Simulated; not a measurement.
# CsPt (built on the sites of a database entry of LiPt): from the cell to its phonons, part 2 of 3

Wanted: phonon frequencies of CsPt (built on the sites of a database entry of LiPt) and what follows from them.

DFT PBEsol, scalar-relativistic, plane waves, norm-conserving pseudopotentials.

So far: The starting structure; Relaxation, k-mesh 12×12×8.

The structure was built from a prototype and need not be the compound's stable phase.

### 2. Relaxation, k-mesh 12×12×8 (continued)

Valence density in the ac plane at fractional y = 0.333, with atoms of Pt within 0.2 Å of it. It is the smooth field of the valence electrons, not physical close to the nuclei.

Values in e/Å³, 23 rows by 14 columns, each cell a mean:
```
0.4 0.2 0.2 0.2 0.3 0.8 2.4 6.3 8.4 5.9 7.1 7.8 4.1 1.4
0.3 0.2 0.1 0.2 0.3 0.6 1.5 3.8 6.8 7.9 7.5 5.4 2.5 0.9
0.2 0.2 0.1 0.1 0.2 0.4 0.8 1.6 2.9 3.8 3.5 2.3 1.2 0.5
0.2 0.1 0.1 0.1 0.1 0.2 0.4 0.7 1.0 1.3 1.2 0.9 0.5 0.3
0.1 0.1 0.1 0.1 0.1 0.2 0.2 0.3 0.4 0.4 0.4 0.4 0.3 0.2
0.1 0.1 0.1 0.1 0.1 0.1 0.1 0.2 0.2 0.2 0.2 0.2 0.2 0.1
0.1 0.2 0.2 0.2 0.2 0.1 0.1 0.1 0.1 0.1 0.1 0.1 0.1 0.1
0.2 0.3 0.3 0.3 0.2 0.2 0.1 0.1 0.1 0.1 0.1 0.1 0.1 0.2
0.3 0.4 0.5 0.5 0.4 0.3 0.2 0.1 0.1 0.1 0.1 0.1 0.2 0.2
0.5 0.6 0.7 0.7 0.6 0.4 0.2 0.1 0.1 0.1 0.1 0.1 0.2 0.3
0.6 0.8 0.8 0.8 0.7 0.5 0.3 0.2 0.1 0.1 0.1 0.1 0.2 0.4
0.6 0.8 0.8 0.8 0.7 0.5 0.3 0.2 0.1 0.1 0.1 0.1 0.2 0.4
0.5 0.7 0.7 0.7 0.6 0.4 0.3 0.2 0.1 0.1 0.1 0.1 0.2 0.3
0.4 0.5 0.5 0.5 0.4 0.3 0.2 0.1 0.1 0.1 0.1 0.1 0.2 0.3
0.2 0.3 0.3 0.3 0.3 0.2 0.1 0.1 0.1 0.1 0.1 0.1 0.1 0.2
0.2 0.2 0.2 0.2 0.2 0.1 0.1 0.1 0.1 0.1 0.1 0.1 0.1 0.1
0.1 0.1 0.1 0.1 0.1 0.1 0.1 0.2 0.2 0.2 0.2 0.2 0.1 0.1
0.1 0.1 0.1 0.1 0.1 0.1 0.2 0.3 0.3 0.4 0.4 0.3 0.2 0.2
0.2 0.1 0.1 0.1 0.1 0.2 0.4 0.6 0.8 1.0 0.9 0.7 0.5 0.3
0.2 0.1 0.1 0.1 0.2 0.4 0.7 1.4 2.4 3.2 2.9 1.9 1.0 0.5
0.3 0.2 0.1 0.2 0.2 0.5 1.4 3.4 6.1 7.3 6.9 4.8 2.2 0.8
0.4 0.2 0.2 0.2 0.3 0.7 2.3 5.9 8.3 6.6 7.5 7.6 3.9 1.3
0.4 0.2 0.2 0.2 0.3 0.9 2.8 7.1 7.3 2.4 4.6 8.0 4.8 1.6
```
Columns run along a (3.3 Å), rows up along c (5.5 Å). Atoms in or near the plane, at fractional coordinates: Pt at (0.67, 0.00).

In this step the volume went from 38.74 to 25.62 Å³/atom.

### 3. Relaxation, k-mesh 15×15×8

The relaxation is repeated from its end, on the mesh and smearing that suit the cell and gap now reached.

File input.yaml:

```yaml
crystal:
  lattice:
    - [3.2846229045, 0.0, 0.0]
    - [-1.6423114523, 2.8445668772, 0.0]
    - [0.0, 0.0, 5.4839212854]
  atoms:
    - { symbol: Cs, position: [0.0, 0.0, 0.5] }
    - { symbol: Pt, position: [0.6666666667, 0.3333333333, 0.0] }
kpoints:
  mp_grid: { grid: [15, 15, 8] }
hamiltonian:
  xc: pbesol
  pseudopotentials: { kind: nc }
scf:
  occupations: { method: gaussian, width: 0.1 }
output:
  forces: true
  stress: true
  eigenvalues: true
relax:
  adjacent_minimum: "off"
  f_tol: 0.005
  max_steps: 80
  cell: { stress_tol: 0.05 }
```

On the command line:

```
> dft run input.yaml --threads 8 --pin off --max-ram 14336MiB --backend cpu --events-out ev --progress --plain --runs-dir out
```

Numbers of over 12 decimals in the logs are rounded to 6 here.

Log:

```text
[...]
Crystal: 2 atoms, lattice volume = 51.238 Å³
Basis set: ecut = 1142.878222 eV, 4489 PW (Γ), exchange–correlation on 80×80×128 points (8 copies of the dense FFT grid, shifted against one another)
Bands: 18, of which v1, the nominal top of the filled ones, is band 14 counted from 1 (13 counted from 0)
Symmetry: 12 space group operations
[...]
k-point 134: bands = [... 10 lower, 11.0371, 11.2522, 11.5041, 14.2342, 15.0897, 18.6665, 19.0036, 19.4231]
--- Relaxed structure (2 steps of the walk, 2 accepted, 1 SCFs on fresh bases) ---
[...]
cell:  # Å, volume = 51.2832 Å³
    - [3.286467, 2.8883749363222504e-11, 0]
    - [-1.643234, 2.846164, 0]
    - [0, 0, 5.482595]
  atoms:
    - { symbol: Cs, position: [-2.775557561562891e-17, 0, 0.500000] }
    - { symbol: Pt, position: [0.666667, 0.333333, 0] }
[key lines of the parts left out:]
SCF converged after 5 iterations
Free energy (F): -4187.190239 eV
Fermi energy:    12.982541 eV
P = ⅓ Tr σ = 0.0022 GPa (0.022 kbar)
```

The job ended after 15 s (8 threads of AMD EPYC 7R43, shared host; peak memory 0.88 GiB).

Little changed from the start: no atom moved by 0.005 Å and no cell edge by 0.1 %.

Numbers from this step:

```yaml
pressure: 0.002240 GPa
volume_per_atom: 25.64 Å³
```

In this step the volume went from 25.62 to 25.64 Å³/atom.

### 4. Tight relaxation

Phonons need a cell at rest on their own settings, so the relaxation is repeated with tight tolerances on forces and stress, using the mesh and the filling of the phonon run that follows.

input.yaml, the sections that differ from step 3:

```yaml
crystal:
  lattice:
    - [3.2864672473, 0.0, 0.0]
    - [-1.6432336237, 2.8461641249, 0.0]
    - [0.0, 0.0, 5.4825948041]
  atoms:
    - { symbol: Cs, position: [0.0, 0.0, 0.5] }
    - { symbol: Pt, position: [0.6666666667, 0.3333333333, 0.0] }
scf:
  occupations: { method: methfessel_paxton, width: 0.2 }
relax:
  adjacent_minimum: "off"
  f_tol: 0.001
  max_steps: 60
  cell: { stress_tol: 0.01 }
# kpoints, hamiltonian, output: as in step 3
```

Log:

```text
[...]
Crystal: 2 atoms, lattice volume = 51.283 Å³
Basis set: ecut = 1142.878222 eV, 4489 PW (Γ), exchange–correlation on 80×80×128 points (8 copies of the dense FFT grid, shifted against one another)
Bands: 18, of which v1, the nominal top of the filled ones, is band 14 counted from 1 (13 counted from 0)
Symmetry: 12 space group operations
[...]
k-point 134: bands = [... 10 lower, 11.0368, 11.2518, 11.5036, 14.2339, 15.0895, 18.6666, 19.0034, 19.4232]
--- Relaxed structure (1 steps of the walk, 1 accepted, 1 SCFs on fresh bases) ---
[...]
cell:  # Å, volume = 51.2832 Å³
    - [3.286467, 2.8867410732120093e-11, 0.0]
    - [-1.643234, 2.846164, 0.0]
    - [0.0, 0.0, 5.4825948041]
  atoms:
    - { symbol: Cs, position: [-2.7755575615628914e-17, 0.0, 0.500000] }
    - { symbol: Pt, position: [0.666667, 0.333333, 0.0] }
[key lines of the parts left out:]
SCF converged after 8 iterations
Free energy (F): -4187.188879 eV
Fermi energy:    12.979091 eV
P = ⅓ Tr σ = 0.0016 GPa (0.016 kbar)
```

It took 11 s on 8 threads; peak memory 0.86 GiB.

Little changed from the start: no atom moved by 0.005 Å and no cell edge by 0.1 %.

Numbers from this step:

```yaml
pressure: 0.001581 GPa
```

The forces vanish by symmetry and the pressure is 0.002 GPa, within the tolerances set. The cell now holds 25.64 Å³/atom.

### 5. Linear response at the zone centre

The zone centre comes first: it holds the modes that light can see, as far as symmetry allows. No field response is asked, since the mesh shows no gap.

Changes to input.yaml since step 4:

```diff
@@ -16,9 +16,4 @@
 output:
-  forces: true
-  stress: true
   eigenvalues: true
-relax:
-  adjacent_minimum: "off"
-  f_tol: 0.001
-  max_steps: 60
-  cell: { stress_tol: 0.01 }
+phonons:
+  method: dfpt
```

Log:

```text
zone centre: on kpoints.mp_grid the ground state, and the responses unless they are solved on pairs of k-points, stand on 320 of the mesh's 1800 k-points, reduced under 4 symmetry operations, with k and −k counted as one. Each operation leaves every solved displacement unchanged or reverses it
[...]
Crystal: 2 atoms, lattice volume = 51.283 Å³
Basis set: ecut = 1142.878222 eV, 4489 PW (Γ), exchange–correlation on 80×80×128 points (8 copies of the dense FFT grid, shifted against one another)
Bands: 18, of which v1, the nominal top of the filled ones, is band 14 counted from 1 (13 counted from 0)
Symmetry: 12 space group operations
k-points: 320 of 1800 (irreducible under 4 space group operations, time reversal used)
[...]
SCF iter   1: F=—  HF=-4195.482620 eV  |F-HF|=—  |Δ(HF+E_count)|=         —  Δρ=2.58e-1  dr2=9.56e1  ethr=3.10e-3  ⟨swp⟩=9.9  Hψ=43720  notcnv=0
[...]
SCF iter  15: F=-4187.188879 eV  HF=-4187.188879 eV  |F-HF|=0.00e0  |Δ(HF+E_count)|=  4.55e-12  S|Δr|=    0.00e0  Δρ=6.92e-8  dr2=1.82e-12  ethr=1.00e-12  ⟨swp⟩=9.5  Hψ=35742  notcnv=0
SCF 1 converged in 15 iterations: F = -4187.188879 eV  dr2 = 1.82e-12
DFPT response loops at Γ: preconditioner auto → Kerker (q_TF=auto, 2.452 Å⁻¹) (partly filled bands, converged f_vac=0.000); β = 1.00, the filter's whole step (`scf.mixing.beta` (0.50) is not read by the response loops under this deck's `scf.mixing.preconditioner`; to damp them name `kerker` or `kerker_dos`, under which they read `scf.mixing.beta`, and type it under 1.00, their step now; both keys bind the ground state too); Broyden in place of MSR1
SCF converged after 15 iterations
[...]
Free energy (F): -4187.188879 eV
[...]
Internal energy: -4187.185239 eV  (E = F + TS)
E sigma→0 (E₀):  -4187.187969 eV
Entropy (-TS):   -0.003640 eV (-1.820 meV/atom)
Fermi energy:    12.979091 eV
[...]
--- Band table (eV; the first three rows and the last of 320) ---
  k-point 0: bands = [... 10 lower, 11.3265, 11.3265, 12.0567, 12.0567, 15.7446, 18.0666, 18.1800, 18.1800]
  k-point 1: bands = [... 10 lower, 11.3190, 11.3190, 12.0608, 12.0608, 15.7108, 17.5580, 18.2168, 18.2168]
  k-point 2: bands = [... 10 lower, 11.3019, 11.3019, 12.0694, 12.0694, 15.5675, 16.4471, 18.3121, 18.3121]
  k-point 319: bands = [... 10 lower, 10.9995, 11.5080, 11.6695, 13.6058, 16.5341, 16.5533, 18.2399, 18.5431]
--- Phonons (Γ-DFPT): 4 representative perturbations + reference, on 320 of 1800 k-points (Σ response iterations 12) ---
  k mesh reduced under 4 symmetry operations, with k and −k counted as one. Each operation leaves every solved displacement unchanged or reverses it
  ASR residual: 2.349e-4 → 0.000e0 eV/Å²; symmetrization residual: 2.716e-5 eV/Å²
  ASR residual per site (eV/Å²): 8.08e-5 2.35e-4
  Γ frequencies (cm⁻¹): 0.00 0.00 0.00 25.32 25.32 102.66
  non-analytic LO–TO correction: not included (Born effective charges unavailable; polar crystals: no LO–TO splitting at Γ)
```

Wall time 47 s (8 threads); peak memory 4 GiB; 5.9 min of CPU time.

In the SCF lines HF is the Harris–Foulkes energy and dr2 the Hartree energy of the density residual, in eV; the loop may stop once dr2 is under the threshold and the program's other checks hold. Hψ counts applications of the Hamiltonian.

This step gave:

```
sum-rule residual before enforcement                    : 2.35e-4 eV/Å²
point group                                             : -6m2
highest optical mode at the zone centre (no LO-TO term) : 102.7 cm⁻¹
lowest optical zone-centre mode                         : 25.32 cm⁻¹
```

Patterns of degenerate modes are one choice out of their space. Modes at Γ, with each element's share of the kinetic energy:

```csv
mode,frequency (cm⁻¹),symmetry,Cs %,Pt %
1,0.0,acoustic,41,59
2,0.0,acoustic,41,59
3,0.0,acoustic,41,59
4,25.3,E',59,41
5,25.3,E',59,41
6,102.7,A2'',59,41
```

Displacements in mode 5 (25.3 cm⁻¹), the largest set to 1:
```
Cs1  1.00  0.09  0.00
Pt2 -0.68 -0.06  0.00
```

Displacements in mode 6 (102.7 cm⁻¹), the largest set to 1:
```
Cs1  0.00  0.00  1.00
Pt2  0.00  0.00 -0.68
```

Before it was imposed, the acoustic sum rule was missed by 2.3e-4 eV/Å². Small misses are needed for a sound result but don't prove that mesh and cutoff are converged. The lowest optical mode is real, 25.3 cm⁻¹.

(Part 2 of 3 ends here.)

[Logs are printed without paths, hosts, clocks, repeated set-up lines and the standing remarks that a program may print on its own settings, such as how far it seeks lower states.]

[Hosts, paths, dates, database ids (printed as entryN), source tags and the programs' standing remarks are cut or masked in the printed files.]
